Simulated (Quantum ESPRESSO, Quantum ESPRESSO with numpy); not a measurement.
# Ba2SeO (invented, CuAu-ordered zincblende type): polar coupling, polarons and model mobilities

Estimate the carrier mobilities of Ba2SeO (invented, CuAu-ordered zincblende type) from masses, dielectric constants, phonons and deformation potentials. The cell was relaxed beforehand at this level; its volume lies 16.2 % under that of the starting entry.

Program: Quantum ESPRESSO 7.5. Level of theory: DFT PBE, scalar-relativistic, plane waves, GBRV ultrasoft pseudopotentials. Results are calculated unless marked as measured.

## Step 1: The structure

Symmetry: P-4m2, No. 115, tetragonal system. Conventional cell: a = 4.685 Å, b = 4.685 Å, c = 6.542 Å, α = 90.00°, β = 90.00°, γ = 90.00°. O has 4 Ba at 2.65 Å nearest. Nearest to Se lie 4 Ba at 3.11 Å. Nearest to Ba lie 2 O at 2.65 Å and 2 Se at 3.11 Å. Farther neighbours and most contacts between anions are not listed.

Coordinates:

```cif
data_structure
_symmetry_space_group_name_H-M 'P 1'
_symmetry_Int_Tables_number 1
_cell_length_a 4.6854
_cell_length_b 4.6854
_cell_length_c 6.5423
_cell_angle_alpha 90.000
_cell_angle_beta 90.000
_cell_angle_gamma 90.000
_cell_volume 143.62
loop_
_atom_site_label
_atom_site_type_symbol
_atom_site_fract_x
_atom_site_fract_y
_atom_site_fract_z
_atom_site_occupancy
O1 O 0.00000 0.00000 0.00000 1
Se2 Se 0.50000 0.50000 0.50000 1
Ba3 Ba 0.00000 0.50000 0.18843 1
Ba4 Ba 0.50000 0.00000 0.81157 1
```

## Step 2: Ground state

The self-consistent density of the unstrained cell, on which its band runs build.

File scf.in:

```
&CONTROL
  calculation = 'scf'
  prefix      = 'x'
  outdir      = './tmp'
  pseudo_dir  = './pseudo'
  tprnfor     = .true.
  tstress     = .true.
/
&SYSTEM
  ibrav       = 0
  nat         = 4
  ntyp        = 3
  ecutwfc     = 45.0
  ecutrho     = 270.0
  occupations = 'fixed'
  nbnd        = 18
/
&ELECTRONS
  conv_thr         = 1.0d-12
  mixing_beta      = 0.7
  electron_maxstep = 100
/
ATOMIC_SPECIES
 O      15.9990  O.upf
 Se     78.9710  Se.upf
 Ba    137.3270  Ba.upf
CELL_PARAMETERS angstrom
     4.685353978    0.000000000    0.000000000
     0.000000000    4.685353978    0.000000000
     0.000000000    0.000000000    6.542255405
ATOMIC_POSITIONS crystal
 O      0.000000000   0.000000000   0.000000000
 Se     0.500000000   0.500000000   0.500000000
 Ba     0.000000000   0.500000000   0.188431435
 Ba     0.500000000   0.000000000   0.811568565
K_POINTS automatic
 6 6 4 0 0 0
```

Launch:

```bash
> OMP_NUM_THREADS=1 mpirun -n 4 pw.x -nk 4 -in scf.in > scf.out
```

The program printed:

```text
Program PWSCF v.7.5

     This program is part of the open-source Quantum ESPRESSO suite
     for quantum simulation of materials; please cite
         "P. Giannozzi et al., J. Phys.:Condens. Matter 21 395502 (2009);
         "P. Giannozzi et al., J. Phys.:Condens. Matter 29 465901 (2017);
         "P. Giannozzi et al., J. Chem. Phys. 152 154105 (2020);
     in publications or presentations arising from this work. More details at

     Message from routine setup:
[...]
Computing stress (Cartesian axis) and pressure

     negative rho (up, down):  1.703E-01 0.000E+00
          total   stress  (Ry/bohr**3)                   (kbar)     P=        0.14
   0.00000091   0.00000000   0.00000000            0.13        0.00        0.00
   0.00000000   0.00000091   0.00000000            0.00        0.13        0.00
   0.00000000   0.00000000   0.00000103            0.00        0.00        0.15

     Writing all to output data dir ./tmp/x.save/ :
     XML data file, charge density, pseudopotentials, collected wavefunctions

   JOB DONE.
[key lines of the parts left out:]
!    total energy              =    -216.92213104 Ry
convergence has been achieved in  16 iterations
```

Elapsed: 35 s, on 4 MPI ranks of Arm Neoverse V1, shared host; peak memory 0.22 GiB.

Numbers from this step:

```yaml
free_energy: -2951.3759 eV
energy_per_atom: -737.8440 eV
volume_per_atom: 35.90 Å³
pressure: 0.01367 GPa
gap_on_the_ground_state_mesh: 1.832 eV
```

At this level the gap is 1.83 eV on the k-mesh of the self-consistent run, which can miss the band edges.

## Step 3: Effective masses

The curvature is taken from levels at small steps around each extremum, in 13 directions and at two step lengths.

File bands.in:

```
&CONTROL
  verbosity = 'high'
  calculation = 'bands'
  prefix      = 'x'
  outdir      = './tmp'
  pseudo_dir  = './pseudo'
/
&SYSTEM
  nbnd = 26
  ibrav       = 0
  nat         = 4
  ntyp        = 3
  ecutwfc     = 45.0
  ecutrho     = 270.0
  occupations = 'fixed'
/
&ELECTRONS
  diago_full_acc = .true.
  diago_thr_init = 1.0d-9
  conv_thr         = 1.0d-12
  mixing_beta      = 0.7
  electron_maxstep = 100
/
ATOMIC_SPECIES
 O      15.9990  O.upf
 Se     78.9710  Se.upf
 Ba    137.3270  Ba.upf
CELL_PARAMETERS angstrom
     4.685353978    0.000000000    0.000000000
     0.000000000    4.685353978    0.000000000
     0.000000000    0.000000000    6.542255405
ATOMIC_POSITIONS crystal
 O      0.000000000   0.000000000   0.000000000
 Se     0.500000000   0.500000000   0.500000000
 Ba     0.000000000   0.500000000   0.188431435
 Ba     0.500000000   0.000000000   0.811568565
K_POINTS crystal
 159
   0.000000000  0.000000000  0.000000000 1
   0.005965578  0.000000000  0.000000000 1
   0.000000000  0.005965578  0.000000000 1
   0.000000000  0.000000000  0.008329858 1
   0.004218301  0.004218301  0.000000000 1
   0.004218301 -0.004218301  0.000000000 1
   0.004218301  0.000000000  0.005890099 1
   0.004218301  0.000000000 -0.005890099 1
      [... 151 more points cut here ...]
```

Launch:

```bash
> OMP_NUM_THREADS=1 mpirun -n 4 pw.x -nk 4 -in bands.in > bands.out
```

The program printed:

```text
[banner, memory and clock lines left out]
Program PWSCF v.7.5

     Atomic positions and unit cell read from directory:
     ./tmp/x.save/

     Message from routine setup:
     using ibrav=0 with symmetry is DISCOURAGED, use correct ibrav instead

     G-vector sticks info

     bravais-lattice index     =            0
     lattice parameter (alat)  =       8.8540  a.u.
     unit-cell volume          =     969.1900 (a.u.)^3
     number of atoms/cell      =            4
     number of atomic types    =            3
     number of electrons       =        32.00
[...]
k = 0.0060 0.0000 0.0000 (  4911 PWs)   bands (ev):

[...]
11.4908  12.0152

          k = 0.0000 0.0060 0.0000 (  4911 PWs)   bands (ev):

[...]
11.4908  12.0156

          k = 0.0000 0.0000 0.0060 (  4911 PWs)   bands (ev):

[...]
11.4901  12.0161

     [... levels at further points cut ...]
          k = 0.4558-0.5344-0.0344 (  4934 PWs)   bands (ev):

[...]
-5.8690  -5.2223   3.1761   3.1915   4.0807   4.1959   4.2147   4.4481
     7.6364   8.1568   8.8309   8.8661  10.7151  10.8290  10.9954  11.7690
    11.7747  12.2538

     XML data file, pseudopotentials, collected wavefunctions
```

Wall time 94 s (4 MPI ranks); peak memory 0.17 GiB.

Numbers from this step:

```
gap                             : 1.832 eV
least direct gap at the extrema : 1.832 eV
```

Principal masses from central differences at 0.008 and 0.03 1/Å; none where several bands meet, where no mass tensor could be fitted or where the gap at the point is too small for a parabola; 0.04 and 0.08 1/Å away from Γ, extrapolated to zero step, since the plane-wave count jumps with k; further search points (duplicates, points on the flank of a listed extremum, points without a mass tensor) are left out. Band extrema:

```tsv
band	point	k1	k2	k3	valleys in the zone	degeneracy	E - E_VBM (eV)	direct gap there (eV)	m1 (m_e)	m2 (m_e)	m3 (m_e)	DOS mass of one valley (m_e)	conductivity mass (m_e)	non-parabolicity (1/eV)
conduction	Γ	0	0	0	1	1	1.832	1.832	0.319	0.476	0.476	0.416	0.409	-
valence	Γ	0	0	0	1	2	0	1.832	-	-	-	-	-	-
```

The refined gap is 1.832 eV, within a few meV of the value on the ground-state mesh. Spin–orbit coupling is left out, and with these heavy atoms it can move the edges and change the masses.

## Step 4: Deformation potentials

Levels of different cells share no zero. Differences between bands need none; single edges are taken against the potential at the nuclei and a deep semicore band.

This step: DFT PBE, scalar-relativistic, plane waves, GBRV ultrasoft pseudopotentials (Quantum ESPRESSO with numpy post-processing).

Numbers from this step:

| Property | Result |
| --- | --- |
| modulus for uniform scaling (Voigt) | 34.1 GPa |
| conduction volume potential | 1.424 eV, from the deepest semicore band |
| valence volume potential | 2.576 eV, from the deepest semicore band |
| longitudinal constants | 47.7, 47.7, 32 GPa, along x, y and z of the run's Cartesian frame, ions relaxed |
| effective acoustic potentials | 1.4, 2.89 eV, electrons and holes, as the scattering model takes them: the volume part, with a shear part where a uniaxial potential or b and d were obtained; below cubic symmetry the r.m.s. over the strain directions that were run, each counted once |
| bulk modulus | 31.9 GPa |
| volume deformation potential of the gap | -1.152 eV, dE_gap/dlnV |
| pressure coefficient of the gap | 95 meV/GPa |

Central differences at +-0.01; hydro per unit volume strain; mean over a degenerate set; potential at the nuclei: smooth potential under a Gaussian of 0.2 Å, mean over atoms; neither reference gives absolute potentials. Deformation, by row:

```tsv
strain	band	point	kx (Å⁻¹)	ky (Å⁻¹)	kz (Å⁻¹)	dE/d(strain), from the electrostatic potential at the nuclei (eV)	the same from the deepest semicore band (eV)	lowest branch less the mean (eV)	highest branch less the mean (eV)
hydro	conduction	Γ	0	0	0	0.556	1.424	-	-
hydro	valence	Γ	0	0	0	1.708	2.576	0	0
xx	conduction	Γ	0	0	0	0.958	1.915	-	-
xx	valence	Γ	0	0	0	1.288	2.245	-0.847	0.847
zz	conduction	Γ	0	0	0	-0.249	0.526	-	-
zz	valence	Γ	0	0	0	2.54	3.316	0	0
```

One per cent more volume, by uniform scaling, moves the gap of 1.83 eV by -12 meV.

## Step 5: Zone-centre phonons and dielectric response

Polar scattering is set by the two dielectric constants and the longitudinal optical modes, which linear response at the zone centre gives.

This step: DFT PBE, scalar-relativistic, plane waves, GBRV ultrasoft pseudopotentials (Quantum ESPRESSO 7.5).

File ph.in:

```
phonons
&INPUTPH
  prefix = 'x'
  outdir = './tmp'
  fildyn = 'g.dyn'
  tr2_ph = 1.0d-16
  epsil  = .true.
/
0.000000000 0.000000000 0.000000000
```

scf.in is that of step 2.

Launch:

```bash
> OMP_NUM_THREADS=1 mpirun -n 4 ph.x -nk 4 -in ph.in > ph.out
```

The program printed:

```text
[banner, memory and clock lines left out]
Program PHONON v.7.5

     ./tmp/x.save/

     IMPORTANT: XC functional enforced from input :
     Exchange-correlation= PBE
                           (   1   4   3   4   0   0   0)
     Any further DFT definition will be discarded
     Please, verify this is what you really want

     G-vector sticks info

     negative rho (up, down):  1.703E-01 0.000E+00
     Reading collected, re-writing distributed wavefunctions in ./tmp/

     Number and degeneracy of irreps per q-point
[...]
**************************************************************************

     Mode symmetry, D_2d (-42m) point group:

     freq (   1-   2) =          2.4  [cm-1]   --> E    X_5  W_3   I+R
     freq (   3-   3) =          2.9  [cm-1]   --> B_2  X_3  W_2   I+R
     freq (   4-   5) =         62.5  [cm-1]   --> E    X_5  W_3   I+R
     freq (   6-   6) =        118.1  [cm-1]   --> A_1  X_1  W_1   R
     freq (   7-   8) =        134.0  [cm-1]   --> E    X_5  W_3   I+R
     freq (   9-   9) =        145.9  [cm-1]   --> B_2  X_3  W_2   I+R
     freq (  10-  11) =        192.1  [cm-1]   --> E    X_5  W_3   I+R
     freq (  12-  12) =        282.4  [cm-1]   --> B_2  X_3  W_2   I+R
```

The job ended after 15 min (4 MPI ranks; peak memory 0.18 GiB).

ε∞:

```
4.15 0.00 0.00
0.00 4.15 0.00
0.00 0.00 4.45
```

Born charge (rows field, columns displacement), before the sum rule (e), principal values of the symmetric part by kind of site:

```tsv
atom	atoms with these values	low	middle	high	mean
O1	1	-2.57	-2.57	-2.26	-2.46
Se2	1	-2.55	-1.97	-1.97	-2.16
Ba3	2	1.95	2.40	2.59	2.31
```

In full for Se2:

```
-1.97  0.00  0.00
 0.00 -1.97  0.00
 0.00  0.00 -2.55
```

Normalised displacements of the dynamical-matrix file; no sum rule. The modes at Γ (shares of kinetic energy by element, %):

```tsv
mode	frequency (cm⁻¹)	symmetry	O %	Se %	Ba %
1	2.4	E X_5 W_3 I+R	4	22	74
2	2.4	E X_5 W_3 I+R	4	22	74
3	2.9	B_2 X_3 W_2 I+R	4	21	74
4	62.5	E X_5 W_3 I+R	3	27	71
5	62.5	E X_5 W_3 I+R	3	27	71
6	118.1	A_1 X_1 W_1 R	0	0	100
7	134.0	E X_5 W_3 I+R	3	50	47
8	134.0	E X_5 W_3 I+R	3	50	47
9	145.9	B_2 X_3 W_2 I+R	0	76	23
10	192.1	E X_5 W_3 I+R	90	1	9
11	192.1	E X_5 W_3 I+R	90	1	9
12	282.4	B_2 X_3 W_2 I+R	95	2	2
```

Displacements in mode 5 (62.5 cm⁻¹), the largest set to 1:
```
O1  -0.63 -0.26  0.00
Se2  0.93  0.39  0.00
Ba3  0.54 -0.42  0.00
Ba4 -1.00  0.22  0.00
```

Displacements in mode 8 (134.0 cm⁻¹), the largest set to 1:
```
O1  -0.55  0.01  0.00
Se2  1.00 -0.01  0.00
Ba3 -0.71  0.00  0.00
Ba4  0.19  0.01  0.00
```

The principal values of the ε∞ are 4.15, 4.15 and 4.45. Mean Born charge (rows field, columns displacement), before the sum rule: O1 -2.46, Se2 -2.16, Ba3 2.31 e.

## Step 6: Modes, infrared intensities and the static constant

The dynamical matrix is diagonalised with the sum rule, and the modes' dipoles give the ionic part of the static constant.

File dynmat.in:

```
&INPUT
  fildyn = 'g.dyn'
  asr    = 'simple'
  fileig = 'dynmat.eig'
  lperm  = .true.
/
```

Launch:

```bash
> dynmat.x -in dynmat.in > dynmat.out
```

The program printed:

```text
[banner, memory and clock lines left out]
Program DYNMAT v.7.5

     Reading Dynamical Matrix from file g.dyn
     ...Force constants read
     ...epsilon and Z* read
     A direction for q was not specified:TO-LO splitting will be absent

     Polarizability (A^3 units)
     multiply by 0.479921 for Clausius-Mossotti correction
        35.995402    0.000000    0.000000
        -0.000000   35.995402    0.000000
         0.000000    0.000000   39.475561

     IR activities are in (D/A)^2/amu units

# mode   [cm-1]    [THz]      IR
    1     -0.00   -0.0000    0.0000
[...]
freq (    8) =       4.016397 [THz] =     133.972584 [cm-1]
[...]
freq (    9) =       4.374303 [THz] =     145.911055 [cm-1]
[...]
freq (   10) =       5.753045 [THz] =     191.900931 [cm-1]
[...]
freq (   11) =       5.753045 [THz] =     191.900931 [cm-1]
[...]
freq (   12) =       8.465250 [THz] =     282.370348 [cm-1]
[...]
( -0.000000   0.000000    -0.000000   0.000000     0.037956   0.000000   )
 (  0.000000   0.000000     0.000000   0.000000     0.037956   0.000000   )
 **************************************************************************
```

Wall time 0.46 s (1 thread); peak memory 0.14 GiB.

Unit eigenvectors of the mass-weighted matrix after the sum rule; no LO-TO term. Modes at Γ, with each element's share of the kinetic energy:

```tsv
mode	frequency (cm⁻¹)	symmetry	O %	Se %	Ba %
1	0.0	E X_5 W_3 I+R	4	21	74
2	0.0	E X_5 W_3 I+R	4	21	74
3	0.0	B_2 X_3 W_2 I+R	4	21	74
4	62.5	E X_5 W_3 I+R	3	27	70
5	62.5	E X_5 W_3 I+R	3	27	70
6	118.1	A_1 X_1 W_1 R	0	0	100
7	134.0	E X_5 W_3 I+R	3	50	47
8	134.0	E X_5 W_3 I+R	3	50	47
9	145.9	B_2 X_3 W_2 I+R	0	76	23
10	191.9	E X_5 W_3 I+R	90	1	9
11	191.9	E X_5 W_3 I+R	90	1	9
12	282.4	B_2 X_3 W_2 I+R	95	2	2
```

Each mode apart, no LO-TO term. Infrared lines, with heights relative to the strongest:

```tsv
position (cm⁻¹)	lines merged	label	IR intensity, relative
62	2	E X_5 W_3 I+R	2.4
118	1	A_1 X_1 W_1 R	0.0
134	2	E X_5 W_3 I+R	2.6
146	1	B_2 X_3 W_2 I+R	18
192	2	E X_5 W_3 I+R	100
282	1	B_2 X_3 W_2 I+R	30
```

ε₀ (ions relaxed, fixed cell):

```
10.24  0.00  0.00
 0.00 10.24  0.00
 0.00  0.00  8.66
```

The highest mode in this list at Γ, 282.4 cm⁻¹, is mostly motion of O (95 % of the kinetic energy). The infrared spectrum is led by the line at 192 cm⁻¹ (E X_5 W_3 I+R), followed by 282 (B_2 X_3 W_2 I+R) and 146 (B_2 X_3 W_2 I+R).

## Step 7: Zone-centre modes with the field of longitudinal waves

File dynmat.in:

```
&INPUT
  fildyn = 'g.dyn'
  asr    = 'simple'
  fileig = 'dynmat.eig'
  q(1)   = 1.0
  q(2)   = 0.0
  q(3)   = 0.0
/
```

Launch:

```bash
> dynmat.x -in dynmat.in > dynmat.out
```

The program printed:

```text
[banner, memory and clock lines left out]
Program DYNMAT v.7.5

     Reading Dynamical Matrix from file g.dyn
     ...Force constants read
     ...epsilon and Z* read

     Polarizability (A^3 units)
     multiply by 0.479921 for Clausius-Mossotti correction
        35.995402    0.000000    0.000000
        -0.000000   35.995402    0.000000
         0.000000    0.000000   39.475561

     IR activities are in (D/A)^2/amu units

# mode   [cm-1]    [THz]      IR
    1     -0.00   -0.0000    0.0000
    2      0.00    0.0000    0.0000
    3      0.00    0.0000    0.0000
[...]
freq (    8) =       4.053816 [THz] =     135.220758 [cm-1]
[...]
freq (    9) =       4.374303 [THz] =     145.911055 [cm-1]
[...]
freq (   10) =       5.753045 [THz] =     191.900931 [cm-1]
[...]
freq (   11) =       8.465250 [THz] =     282.370348 [cm-1]
[...]
freq (   12) =       8.503570 [THz] =     283.648577 [cm-1]
[...]
( -0.083339   0.000000     0.000000   0.000000     0.000000   0.000000   )
 ( -0.098493   0.000000    -0.000000   0.000000     0.000000   0.000000   )
 **************************************************************************
```

Wall time 0.46 s (1 thread); peak memory 0.14 GiB.

(Continued in part 2 of 2.)

[Launcher and loader lines and one remark on files are left out of these logs.]

[Logs are printed without paths, hosts, clocks, repeated set-up lines and the standing remarks that a program may print on its own settings, such as how far it seeks lower states.]

[Hosts, paths, dates, database ids (printed as entryN), source tags and the programs' standing remarks are cut or masked in the printed files.]
